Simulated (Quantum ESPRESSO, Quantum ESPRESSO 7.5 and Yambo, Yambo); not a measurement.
# Quasiparticle gap of TeWSe (2H monolayer (Janus)) in Yambo

Wanted: ground state, empty states, screening and self-energy for TeWSe (2H monolayer (Janus)).

Calculated with Quantum ESPRESSO 7.5 and Yambo 5.3.0; PBE and many-body steps on it, plane waves.

### Step 1. Starting point

The cell holds 3 atoms: 1 W, 1 Se and 1 Te. Its edges and angles: a = 3.440 Å, b = 3.440 Å, c = 17.000 Å, α = 90.0°, β = 90.0°, γ = 120.0°. Vacuum lies along c.

The structure was relaxed with PBE. The runs that relaxed it are not among those shown. Spin-orbit coupling is left out unless a step names it.

### Step 2. Ground state

This step: Quantum ESPRESSO 7.5; DFT, PBE, plane waves, norm-conserving pseudopotentials.

The ground-state density comes first.

Input file pw.in:

```
&control
  calculation = 'scf'
  prefix = 'x'
  outdir = 'o'
  pseudo_dir = 'pseudo'
/
&system
  ibrav = 0
  nat = 3
  ntyp = 3
  ecutwfc = 104.0
  nbnd = 36
  force_symmorphic = .true.
/
&electrons
  conv_thr = 1e-10
  electron_maxstep = 80
  mixing_beta = 0.5
/
ATOMIC_SPECIES
  W 183.84 W.upf
  Se 78.971 Se.upf
  Te 127.6 Te.upf
CELL_PARAMETERS angstrom
  3.4402116948 0.0000000003 0.0000000000
  -1.7201058477 2.9793107220 0.0000000000
  0.0000000000 0.0000000000 17.0000000000
ATOMIC_POSITIONS crystal
  W 0.3333333333 0.6666666667 0.5049870428
  Se 0.6666666667 0.3333333333 0.6004379078
  Te 0.6666666667 0.3333333333 0.3945750494
K_POINTS automatic
  12 12 1 0 0 0
```

Run with:

```sh
OMP_NUM_THREADS=1 mpirun -n 4 pw.x -nk 4 -in pw.in > pw.out
```

What it wrote:

```text
Program PWSCF v.7.5 starts

     This program is part of the open-source Quantum ESPRESSO suite
     for quantum simulation of materials; please cite
         "P. Giannozzi et al., J. Phys.:Condens. Matter 21 395502 (2009);
         "P. Giannozzi et al., J. Phys.:Condens. Matter 29 465901 (2017);
         "P. Giannozzi et al., J. Chem. Phys. 152 154105 (2020);
     in publications or presentations arising from this work. More details at
     Message from routine setup:
     using ibrav=0 with symmetry is DISCOURAGED, use correct ibrav instead

     G-vector sticks info

     bravais-lattice index     =            0
     lattice parameter (alat)  =       6.5011  a.u.
     unit-cell volume          =    1175.8353 (a.u.)^3
     number of atoms/cell      =            3
     number of atomic types    =            3
     number of electrons       =        62.00
     number of Kohn-Sham states=           36
     kinetic-energy cutoff     =     104.0000  Ry
     charge density cutoff     =     416.0000  Ry
     scf convergence threshold =      1.0E-10
     mixing beta               =       0.5000
     number of iterations used =            8  plain     mixing
     Exchange-correlation= PBE
                           (   1   4   3   4   0   0   0)

     celldm(1)=   6.501058  celldm(2)=   0.000000  celldm(3)=   0.000000
     celldm(4)=   0.000000  celldm(5)=   0.000000  celldm(6)=   0.000000

     crystal axes: (cart. coord. in units of alat)
               a(1) = (   1.000000   0.000000   0.000000 )
               a(2) = (  -0.500000   0.866025   0.000000 )
               a(3) = (   0.000000   0.000000   4.941556 )

     reciprocal axes: (cart. coord. in units 2 pi/alat)
               b(1) = (  1.000000  0.577350 -0.000000 )
               b(2) = ( -0.000000  1.154701  0.000000 )
               b(3) = (  0.000000 -0.000000  0.202365 )
     Pseudo is Norm-conserving + core correction, Zval = 14.0
     Generated using ONCVPSP code by D. R. Hamann
     Using radial grid of 1396 points,  8 beta functions with:
     Pseudo is Norm-conserving + core correction, Zval = 24.0
     Generated using ONCVPSP code by D. R. Hamann
     Using radial grid of 1214 points,  6 beta functions with:
     Pseudo is Norm-conserving + core correction, Zval = 24.0
     Generated using ONCVPSP code by D. R. Hamann
     Using radial grid of 1294 points,  8 beta functions with:
     W                14.00   183.84000     W ( 1.00)
     Se               24.00    78.97100     Se( 1.00)
     Te               24.00   127.60000     Te( 1.00)

      6 Sym. Ops. (no inversion) found

   Cartesian axes

     site n.     atom                  positions (alat units)
         1        W      tau(   1) = (  -0.0000000   0.5773503   2.4954219  )
         2        Se     tau(   2) = (   0.5000000   0.2886751   2.9670978  )
         3        Te     tau(   3) = (   0.5000000   0.2886751   1.9498148  )

     number of k points=    19
                       cart. coord. in units 2pi/alat
        k(    1) = (   0.0000000   0.0000000   0.0000000), wk =   0.0138889
        k(    2) = (  -0.0000000   0.0962250   0.0000000), wk =   0.0833333
        k(    3) = (  -0.0000000   0.1924501   0.0000000), wk =   0.0833333
        k(    4) = (  -0.0000000   0.2886751   0.0000000), wk =   0.0833333
        k(    5) = (  -0.0000000   0.3849002   0.0000000), wk =   0.0833333
        k(    6) = (  -0.0000000   0.4811252   0.0000000), wk =   0.0833333
        k(    7) = (   0.0000000  -0.5773503   0.0000000), wk =   0.0416667
        k(    8) = (   0.0833333   0.1443376   0.0000000), wk =   0.0833333
        k(    9) = (   0.0833333   0.2405626   0.0000000), wk =   0.1666667
        k(   10) = (   0.0833333   0.3367877   0.0000000), wk =   0.1666667
     [... 7 further rows ...]
        k(   18) = (   0.2500000   0.5292377   0.0000000), wk =   0.1666667
        k(   19) = (   0.3333333   0.5773503   0.0000000), wk =   0.0277778

     Dense  grid:   168437 G-vectors     FFT dimensions: (  45,  45, 216)

     Initial potential from superposition of free atoms

     starting charge      61.9992, renormalised to      62.0000
     Starting wfcs are   36 randomized atomic wfcs

     per-process dynamical memory:   173.3 Mb

     Self-consistent Calculation

     iteration #  1     ecut=   104.00 Ry     beta= 0.50

     Threshold (ethr) on eigenvalues was too large:
     Diagonalizing with lowered threshold

     total energy              =   -1389.23740573 Ry
     estimated scf accuracy    <       0.13097977 Ry

     iteration #  2     ecut=   104.00 Ry     beta= 0.50

     total energy              =   -1389.20150907 Ry
     estimated scf accuracy    <       0.69713757 Ry

     iteration #  3     ecut=   104.00 Ry     beta= 0.50

     total energy              =   -1389.28580835 Ry
     estimated scf accuracy    <       0.02140830 Ry

     iteration #  4     ecut=   104.00 Ry     beta= 0.50

     total energy              =   -1389.28708321 Ry
     estimated scf accuracy    <       0.01846360 Ry

     iteration #  5     ecut=   104.00 Ry     beta= 0.50

     total energy              =   -1389.28976346 Ry
     estimated scf accuracy    <       0.00073188 Ry

     iteration #  6     ecut=   104.00 Ry     beta= 0.50

     total energy              =   -1389.28983811 Ry
     estimated scf accuracy    <       0.00004249 Ry

     iteration #  7     ecut=   104.00 Ry     beta= 0.50

     total energy              =   -1389.28984520 Ry
     estimated scf accuracy    <       0.00000277 Ry

     iteration #  8     ecut=   104.00 Ry     beta= 0.50

     total energy              =   -1389.28984561 Ry
     estimated scf accuracy    <       0.00000030 Ry

     iteration #  9     ecut=   104.00 Ry     beta= 0.50

     total energy              =   -1389.28984568 Ry
     estimated scf accuracy    <       0.00000008 Ry

     iteration # 10     ecut=   104.00 Ry     beta= 0.50

     total energy              =   -1389.28984569 Ry
     estimated scf accuracy    <          2.9E-09 Ry

     iteration # 11     ecut=   104.00 Ry     beta= 0.50

     total energy              =   -1389.28984569 Ry
     estimated scf accuracy    <          8.0E-10 Ry

     iteration # 12     ecut=   104.00 Ry     beta= 0.50

     End of self-consistent calculation

          k = 0.0000 0.0000 0.0000 ( 21105 PWs)   bands (ev):

  -205.3824-156.8824-144.8757-144.8757-144.8328-106.9361-106.9361-106.8712
   -71.5829 -45.0620 -45.0620 -45.0253 -45.0253 -45.0101 -35.7896 -35.7231
   -35.7231 -34.2412 -34.2412 -34.1770 -34.1770 -34.1740 -11.5562 -10.0620
    -3.3624   0.2132   0.2243   0.2243   1.5711   1.5711   2.2300   5.2333
     5.2333   5.9744   5.9744   6.1728

          k =-0.0000 0.0962 0.0000 ( 21105 PWs)   bands (ev):

  -205.3824-156.8824-144.8757-144.8757-144.8328-106.9362-106.9361-106.8712
   -71.5825 -45.0619 -45.0618 -45.0253 -45.0253 -45.0100 -35.7894 -35.7319
   -35.7255 -34.2411 -34.2396 -34.1770 -34.1768 -34.1727 -11.4712  -9.9892
    -3.2420  -0.1714   0.2763   0.2787   1.4480   1.4513   2.2183   4.9687
     5.2780   5.4118   5.8950   6.4080

          k =-0.0000 0.1925 0.0000 ( 21098 PWs)   bands (ev):

  -205.3824-156.8824-144.8757-144.8757-144.8328-106.9362-106.9362-106.8712
   -71.5816 -45.0619 -45.0613 -45.0255 -45.0254 -45.0098 -35.7892 -35.7554
   -35.7319 -34.2409 -34.2351 -34.1770 -34.1764 -34.1691 -11.2325  -9.7722
    -2.9032  -0.8025  -0.0580   0.3583   1.1549   1.2528   2.0484   4.5001
     4.8880   5.1074   5.9828   6.7709

          k =-0.0000 0.2887 0.0000 ( 21092 PWs)   bands (ev):

     [... further k-points ...]

     highest occupied, lowest unoccupied level (ev):     2.4197    3.7638

!    total energy              =   -1389.28984569 Ry
     estimated scf accuracy    <          4.0E-11 Ry

     The total energy is the sum of the following terms:
     one-electron contribution =   -4194.13691756 Ry
     hartree contribution      =    2045.43057209 Ry
     xc contribution           =    -163.18635290 Ry
     ewald contribution        =     922.60285268 Ry

     convergence has been achieved in  12 iterations

     XML data file, charge density, pseudopotentials, collected wavefunctions

=------------------------------------------------------------------------------=
   JOB DONE.
=------------------------------------------------------------------------------=
```

The job ended after 1.8 min (4 MPI ranks of Arm Neoverse V2, shared host; peak memory 1 GiB).

Numbers from this step:

```yaml
total_energy: -18902.2513 eV
gap: 1.344 eV
k_of_the_valence_top: 0.3333, 0.3333, 0
k_of_the_conduction_bottom: 0.3333, 0.3333, 0
least_direct_gap: 1.344 eV
```

The gap is direct, at (0.333, 0.333, 0.000).

### Step 3. Bands along the symmetry lines

The cheap functional maps the bands first; the places of the edges decide which points the dearer methods must see.

Input file pw.in:

```
&control
  calculation = 'bands'
  prefix = 'x'
  outdir = 'o'
  pseudo_dir = 'pseudo'
/
&system
  ibrav = 0
  nat = 3
  ntyp = 3
  ecutwfc = 104.0
  nbnd = 37
  force_symmorphic = .true.
/
&electrons
  conv_thr = 1e-9
  electron_maxstep = 80
  diago_full_acc = .true.
  diago_thr_init = 5e-6
/
ATOMIC_SPECIES
  W 183.84 W.upf
  Se 78.971 Se.upf
  Te 127.6 Te.upf
CELL_PARAMETERS angstrom
  3.4402116948 0.0000000003 0.0000000000
  -1.7201058477 2.9793107220 0.0000000000
  0.0000000000 0.0000000000 17.0000000000
ATOMIC_POSITIONS crystal
  W 0.3333333333 0.6666666667 0.5049870428
  Se 0.6666666667 0.3333333333 0.6004379078
  Te 0.6666666667 0.3333333333 0.3945750494
K_POINTS crystal
  25
  0.00000000 0.00000000 0.00000000 1
  0.06250000 0.00000000 0.00000000 1
  0.12500000 0.00000000 0.00000000 1
  0.18750000 0.00000000 0.00000000 1
  0.25000000 0.00000000 0.00000000 1
  0.31250000 0.00000000 0.00000000 1
  0.37500000 0.00000000 0.00000000 1
  0.43750000 0.00000000 0.00000000 1
  0.50000000 0.00000000 0.00000000 1
  0.47916667 0.04166667 0.00000000 1
  0.45833333 0.08333333 0.00000000 1
  0.43750000 0.12500000 0.00000000 1
  0.41666666 0.16666666 0.00000000 1
  0.39583333 0.20833333 0.00000000 1
  0.37500000 0.25000000 0.00000000 1
  0.35416666 0.29166666 0.00000000 1
  0.33333333 0.33333333 0.00000000 1
  0.29166666 0.29166666 0.00000000 1
  0.25000000 0.25000000 0.00000000 1
  0.20833333 0.20833333 0.00000000 1
  0.16666666 0.16666666 0.00000000 1
  0.12500000 0.12500000 0.00000000 1
  0.08333333 0.08333333 0.00000000 1
  0.04166667 0.04166667 0.00000000 1
  0.00000000 0.00000000 0.00000000 1
```

What it wrote:

```text
[banner, memory and clock lines left out]
Program PWSCF v.7.5 starts

     Atomic positions and unit cell read from directory:
     o/x.save/

     Message from routine setup:
     using ibrav=0 with symmetry is DISCOURAGED, use correct ibrav instead

     G-vector sticks info

     bravais-lattice index     =            0
     lattice parameter (alat)  =       6.5011  a.u.
     unit-cell volume          =    1175.8353 (a.u.)^3
     number of atoms/cell      =            3
     number of atomic types    =            3
     number of electrons       =        62.00
     number of Kohn-Sham states=           37
     kinetic-energy cutoff     =     104.0000  Ry
     charge density cutoff     =     416.0000  Ry
     Exchange-correlation= PBE
                           (   1   4   3   4   0   0   0)

     celldm(1)=   6.501058  celldm(2)=   0.000000  celldm(3)=   0.000000
     celldm(4)=   0.000000  celldm(5)=   0.000000  celldm(6)=   0.000000

     crystal axes: (cart. coord. in units of alat)
               a(1) = (   1.000000   0.000000   0.000000 )
               a(2) = (  -0.500000   0.866025   0.000000 )
               a(3) = (   0.000000   0.000000   4.941556 )

     reciprocal axes: (cart. coord. in units 2 pi/alat)
               b(1) = (  1.000000  0.577350 -0.000000 )
               b(2) = ( -0.000000  1.154701  0.000000 )
               b(3) = (  0.000000 -0.000000  0.202365 )
     Pseudo is Norm-conserving + core correction, Zval = 14.0
     Generated using ONCVPSP code by D. R. Hamann
     Using radial grid of 1396 points,  8 beta functions with:
     Pseudo is Norm-conserving + core correction, Zval = 24.0
     Generated using ONCVPSP code by D. R. Hamann
     Using radial grid of 1214 points,  6 beta functions with:
     Pseudo is Norm-conserving + core correction, Zval = 24.0
     Generated using ONCVPSP code by D. R. Hamann
     Using radial grid of 1294 points,  8 beta functions with:
     W                14.00   183.84000     W ( 1.00)
     Se               24.00    78.97100     Se( 1.00)
     Te               24.00   127.60000     Te( 1.00)

      6 Sym. Ops. (no inversion) found

   Cartesian axes

     site n.     atom                  positions (alat units)
         1        W      tau(   1) = (  -0.0000000   0.5773503   2.4954219  )
         2        Se     tau(   2) = (   0.5000000   0.2886751   2.9670978  )
         3        Te     tau(   3) = (   0.5000000   0.2886751   1.9498148  )

     number of k points=    25
                       cart. coord. in units 2pi/alat
        k(    1) = (   0.0000000   0.0000000   0.0000000), wk =   0.0800000
        k(    2) = (   0.0625000   0.0360844   0.0000000), wk =   0.0800000
        k(    3) = (   0.1250000   0.0721688   0.0000000), wk =   0.0800000
[...]
[... 13 further rows ...]
        k(   24) = (   0.0416667   0.0721688   0.0000000), wk =   0.0800000
        k(   25) = (   0.0000000   0.0000000   0.0000000), wk =   0.0800000

     Dense  grid:   168437 G-vectors     FFT dimensions: (  45,  45, 216)

     The potential is recalculated from file :
     o/x.save/charge-density

     Starting wfcs are   36 randomized atomic wfcs +    1 random wfcs

     Band Structure Calculation

     End of band structure calculation

          k = 0.0000 0.0000 0.0000 ( 21105 PWs)   bands (ev):

  -205.3824-156.8824-144.8757-144.8757-144.8328-106.9361-106.9361-106.8712
   -71.5828 -45.0620 -45.0620 -45.0253 -45.0253 -45.0102 -35.7896 -35.7231
   -35.7231 -34.2412 -34.2412 -34.1770 -34.1770 -34.1740 -11.5562 -10.0620
    -3.3624   0.2132   0.2243   0.2243   1.5711   1.5711   2.2300   5.2333
     5.2333   5.9744   5.9744   6.1728   6.9616

          k = 0.0625 0.0361 0.0000 ( 21085 PWs)   bands (ev):

  -205.3824-156.8824-144.8757-144.8757-144.8328-106.9362-106.9361-106.8712
[...]
5.2676   5.6083   5.9200   6.3363   7.0351

          k = 0.1250 0.0722 0.0000 ( 21103 PWs)   bands (ev):

  -205.3824-156.8824-144.8757-144.8757-144.8328-106.9362-106.9362-106.8712
[...]
5.0399   5.2398   5.8953   6.5716   7.2429

[...]
k = 0.0417 0.0722 0.0000 ( 21113 PWs)   bands (ev):

  -205.3824-156.8824-144.8757-144.8757-144.8328-106.9362-106.9361-106.8712
[...]
5.2700   5.5254   5.9008   6.3702   7.0591

          k = 0.0000 0.0000 0.0000 ( 21105 PWs)   bands (ev):

  -205.3824-156.8824-144.8757-144.8757-144.8328-106.9361-106.9361-106.8712
[...]
-35.7231 -34.2412 -34.2412 -34.1770 -34.1770 -34.1740 -11.5562 -10.0620
    -3.3624   0.2132   0.2243   0.2243   1.5711   1.5711   2.2300   5.2333
     5.2333   5.9744   5.9744   6.1728   6.9616

     XML data file, pseudopotentials, collected wavefunctions
```

It took 31 s on 4 MPI ranks; peak memory 0.73 GiB.

Numbers from this step:

```
gap                        : 1.344 eV
k of the valence top       : 0.3333, 0.3333, 0
k of the conduction bottom : 0.3333, 0.3333, 0
least direct gap           : 1.344 eV
```

The gap is 1.344 eV, as in the run before at this level.

The electronic bands at the labelled points (eV, zero at the top of the highest filled band):

```csv
point,band 28,band 29,band 30,band 31,band 32,band 33,band 34,band 35
Γ,-2.20,-0.85,-0.85,-0.19,2.81,2.81,3.55,3.55
halfway,-2.18,-1.60,-1.11,-0.74,1.72,2.34,2.66,3.82
M,-2.71,-1.93,-0.88,-0.61,2.07,2.28,3.15,4.04
halfway,-3.04,-2.50,-1.92,-0.26,1.84,2.56,3.01,3.73
K,-3.41,-3.20,-2.03,0.00,1.34,2.42,3.17,4.62
halfway,-2.87,-1.77,-1.30,-0.50,1.49,2.20,2.47,3.90
Γ,-2.20,-0.85,-0.85,-0.19,2.81,2.81,3.55,3.55
```

(Part 1 of 3 ends here.)

[Paths, hosts, dates, memory and timing lines, banners, echoed tables and standing remarks are left out of the program output.]

[Logs are printed without paths, hosts, clocks, repeated set-up lines and the standing remarks that a program may print on its own settings, such as how far it seeks lower states.]

[Runs of the session that timed out or met a known fault of the program may be left out.]

[Hosts, paths, dates, database ids (printed as entryN), source tags and the programs' standing remarks are cut or masked in the printed files.]
